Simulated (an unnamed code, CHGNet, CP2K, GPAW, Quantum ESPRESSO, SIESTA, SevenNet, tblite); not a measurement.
# Running random cubic perovskite-type alloy of BaTiO3 and PbTiO3 (40 atoms) with CP2K, part 3 of 3

How do the settings of CP2K change the result for random cubic perovskite-type alloy of BaTiO3 and PbTiO3 (40 atoms)? A plane-wave run serves as the yardstick.

Program: CP2K 2026.2; the method stands at each step. Banners, paths, timers and routine set-up lines are dropped from the logs unmarked, and long logs keep their key lines alone; longer cuts are marked.

So far. Step 5 (PBE, DZVP-MOLOPT-SR, 800/50 Ry, OT DIIS): Against the first run (7.1 %), the force difference from the reference is 7.1 % (41 SCF steps against 16): another solver or mixer reaches the same state. Step 6 (PBE+D3(BJ), DZVP-MOLOPT-SR, 800/50 Ry, diagonalisation): Against the first run (7.1 %), the force difference from the reference is 7.4 %; the model has changed, so this is no error of the program alone.

## 7. Another try, on a changed input

Level of this step: Kohn-Sham DFT, PBE, GTH-PBE pseudopotentials, Gaussian and plane waves, DZVP-MOLOPT-SR-GTH, diagonalisation (CP2K).

File input.inp:

```
&GLOBAL
  PROJECT cell
  RUN_TYPE ENERGY_FORCE
  PRINT_LEVEL LOW
&END GLOBAL
&FORCE_EVAL
  METHOD QS
  STRESS_TENSOR ANALYTICAL
  &DFT
    BASIS_SET_FILE_NAME BASIS_MOLOPT
    POTENTIAL_FILE_NAME GTH_POTENTIALS
    &MGRID
      CUTOFF 800
      REL_CUTOFF 50
      NGRIDS 5
    &END MGRID
    &QS
      EPS_DEFAULT 1.0E-12
    &END QS
    &SCF
      SCF_GUESS ATOMIC
      EPS_SFC 1.0E-06
      MAX_SCF 60
      ADDED_MOS 14
      &DIAGONALIZATION
        ALGORITHM STANDARD
      &END DIAGONALIZATION
      &SMEAR ON
        METHOD FERMI_DIRAC
        ELECTRONIC_TEMPERATURE [K] 580
      &END SMEAR
      &MIXING
        METHOD BROYDEN_MIXING
        ALPHA 0.3
        NBROYDEN 8
      &END MIXING
      &PRINT
        &RESTART OFF
        &END RESTART
      &END PRINT
    &END SCF
    &XC
      &XC_FUNCTIONAL PBE
      &END XC_FUNCTIONAL
    &END XC
    &PRINT
      &MULLIKEN ON
      &END MULLIKEN
      &LOWDIN ON
      &END LOWDIN
      &MO ON
        EIGENVALUES T
        OCCUPATION_NUMBERS T
        MO_INDEX_RANGE 137 160
        &EACH
          QS_SCF 0
        &END EACH
        ADD_LAST NUMERIC
      &END MO
    &END PRINT
  &END DFT
  &SUBSYS
    &CELL
      A 7.97000 0.00000 0.00000
      B 0.00000 7.97000 0.00000
      C 0.00000 0.00000 7.97000
    &END CELL
    &COORD
[... 40 atom lines left out: the same atoms as in the first run ...]
    &END COORD
    &KIND Pb
      BASIS_SET DZVP-MOLOPT-SR-GTH-q4
      POTENTIAL GTH-PBE-q4
    &END KIND
    &KIND Ti
      BASIS_SET DZVP-MOLOPT-SR-GTH-q12
      POTENTIAL GTH-PBE-q12
    &END KIND
    &KIND O
      BASIS_SET DZVP-MOLOPT-SR-GTH-q6
      POTENTIAL GTH-PBE-q6
    &END KIND
    &KIND Ba
      BASIS_SET DZVP-MOLOPT-SR-GTH-q10
      POTENTIAL GTH-PBE-q10
    &END KIND
  &END SUBSYS
  &PRINT
    &FORCES ON
    &END FORCES
    &STRESS_TENSOR ON
    &END STRESS_TENSOR
  &END PRINT
&END FORCE_EVAL
```

Command:

```sh
> OMP_NUM_THREADS=1 mpirun -np 4 cp2k.psmp -i input.inp > output.txt
```

Numbers of over 12 decimals in the logs are rounded to 6 here.

Output:

```text
Possible matches for unknown keyword
 EPS_SFC
   keyword EPS_SCF in section %__ROOT__%FORCE_EVAL%DFT%SCF score:  108
   keyword EPS_SCF in section %__ROOT__%FORCE_EVAL%DFT%XAS%SCF score:  108
   keyword EPS_LUMO in section %__ROOT__%FORCE_EVAL%DFT%SCF score:  106
   keyword EPS_DIIS in section %__ROOT__%FORCE_EVAL%DFT%SCF score:  106
   keyword EPS_LUMO in section %__ROOT__%FORCE_EVAL%DFT%XAS%SCF score:  106
 *   ___                                                                       *
 *  /   \                                                                      *
 * [ABORT]                                                                     *
 *  \___/             found an unknown keyword EPS_SFC in section SCF          *
 *    |                                                                        *
 *  O/|                                                                        *
 * /| |                                                                        *
```

The program stopped at the start. The fault in the input: a misspelt keyword (EPS_SCF written as EPS_SFC).

## 8. Side by side

Differences are against the plane-wave reference, forces as r.m.s. over components; share is that over the reference's r.m.s. force, slope the least-squares factor from reference forces to these. Total energies of different programs have different zeros and aren't compared.

| run | Δ force, r.m.s. (meV/Å) | share (%) | slope | Δ pressure (GPa) | Δ gap (eV) | cores |
| --- | --- | --- | --- | --- | --- | --- |
| reference | - | - | - | - | - | 2 |
| CP2K PBE, DZVP-MOLOPT-SR, 800/50 Ry, diagonalisation | 37.2 | 7.12 | 1.053 | 1.17 | -0.068 | 4 |
| CP2K PBE, TZVP-UZH, 800/50 Ry, diagonalisation | 20.4 | 3.89 | 1.017 | 1.57 | -0.131 | 4 |
| CP2K PBE, SZV-MOLOPT-SR, 800/50 Ry, diagonalisation (coarse) | 459 | 87.8 | 1.506 | 7.39 | -0.679 | 1 |
| CP2K PBE, DZVP-MOLOPT-SR, 800/50 Ry, OT DIIS | 37.2 | 7.11 | 1.053 | 1.17 | -0.0679 | 4 |
| CP2K PBE+D3(BJ), DZVP-MOLOPT-SR, 800/50 Ry, diagonalisation | 38.5 | 7.36 | 1.055 | -2.22 | -0.068 | 4 |

Rows marked coarse were listed beforehand as settings not expected to be converged; some can still land near the reference.

Mean charges by element (e), by run and scheme:

| run | scheme | Pb | Ti | O | Ba |
| --- | --- | --- | --- | --- | --- |
| CP2K PBE, DZVP-MOLOPT-SR, 800/50 Ry, diagonalisation | Mulliken | +1.17 | +0.64 | -0.66 | +1.49 |
| CP2K PBE, TZVP-UZH, 800/50 Ry, diagonalisation | Mulliken | +1.30 | +1.48 | -0.99 | +1.67 |
| CP2K PBE, DZVP-MOLOPT-SR, 800/50 Ry, OT DIIS | Mulliken | +1.17 | +0.64 | -0.66 | +1.49 |
| CP2K PBE+D3(BJ), DZVP-MOLOPT-SR, 800/50 Ry, diagonalisation | Mulliken | +1.17 | +0.64 | -0.66 | +1.49 |

Within one program, basis, potentials and functional, energies share a zero. Each run against its twin at the usual cutoff or grid and solver:

| run | twin | Δ energy (meV/atom) | Δ force, r.m.s. (meV/Å) |
| --- | --- | --- | --- |
| CP2K PBE, DZVP-MOLOPT-SR, 800/50 Ry, OT DIIS | DZVP-MOLOPT-SR, 800/50 Ry, diagonalisation | 1.0e-4 | 0.063 |

Further runs of this program without a result: CP2K GFN1-xTB, diagonalisation (not converged); CP2K PBE, DZVP-MOLOPT-SR, 800/50 Ry, SIGN filter 1e-05, SCF 1e-06 (not converged); CP2K PBE, DZVP-MOLOPT-SR, 800/50 Ry, SIGN filter 1e-04, SCF 1e-05 (not converged); CP2K PBE, DZVP-MOLOPT-SR, 800/50 Ry, SIGN filter 1e-06, SCF 1e-06 (not converged).

## 9. What came out

```
nearest in forces : CP2K PBE, TZVP-UZH, 800/50 Ry, diagonalisation, 3.9 %
```

In words: The PBE runs in local orbitals, coarse settings apart, differ by 3.9 % (CP2K PBE, TZVP-UZH, 800/50 Ry, diagonalisation) to 7.1 % (CP2K PBE, DZVP-MOLOPT-SR, 800/50 Ry, diagonalisation); basis, grid and potentials can all enter. Rows with another functional or a dispersion term differ by 7.4 % (CP2K PBE+D3(BJ), DZVP-MOLOPT-SR, 800/50 Ry, diagonalisation), which mixes the change of model with differences of basis and potentials. Runs with settings chosen to be coarse differ by 88 % (CP2K PBE, SZV-MOLOPT-SR, 800/50 Ry, diagonalisation), their programs' other errors included. At the same functional, gaps differ from the reference's 1.42 eV by between -0.68 and -0.07 eV. These are spacings on the run's k-points, which needn't hold the band edges. In pressure, CP2K PBE, SZV-MOLOPT-SR, 800/50 Ry, diagonalisation misses by +7.4 GPa, at the same functional. Charges hang on program or settings: among these rows the mean for Ti runs from +0.64 to +1.48 e. The potentials hold different valence shells: 336 electrons in the reference, 296 in CP2K with SZV-MOLOPT-SR; this bears on differences. The reference's pressure holds the uncorrected Pulay stress of its 60 Ry basis, so small pressure differences, and their order, may be the reference's own error. The host structure and its lattice constant were typed by rule, without a check against the phase diagram. The reference's pressure of 3.4 GPa belongs to a cell and atoms that aren't relaxed at this level. The electronic-structure runs sample only Γ, in a cell whose shortest periodic width is 8 Å. Spin–orbit coupling is left out, which matters for the levels of the heavy elements.

[Also dropped from logs without a mark: logging warnings of Python, and SIESTA's first energy breakdown and zero terms.]

[Logs are printed without paths, hosts, clocks, repeated set-up lines and the standing remarks that a program may print on its own settings, such as how far it seeks lower states.]

[Hosts, paths, dates, database ids (printed as entryN), source tags and the programs' standing remarks are cut or masked in the printed files.]

[This study's Quantum ESPRESSO runs used version 7.5.]
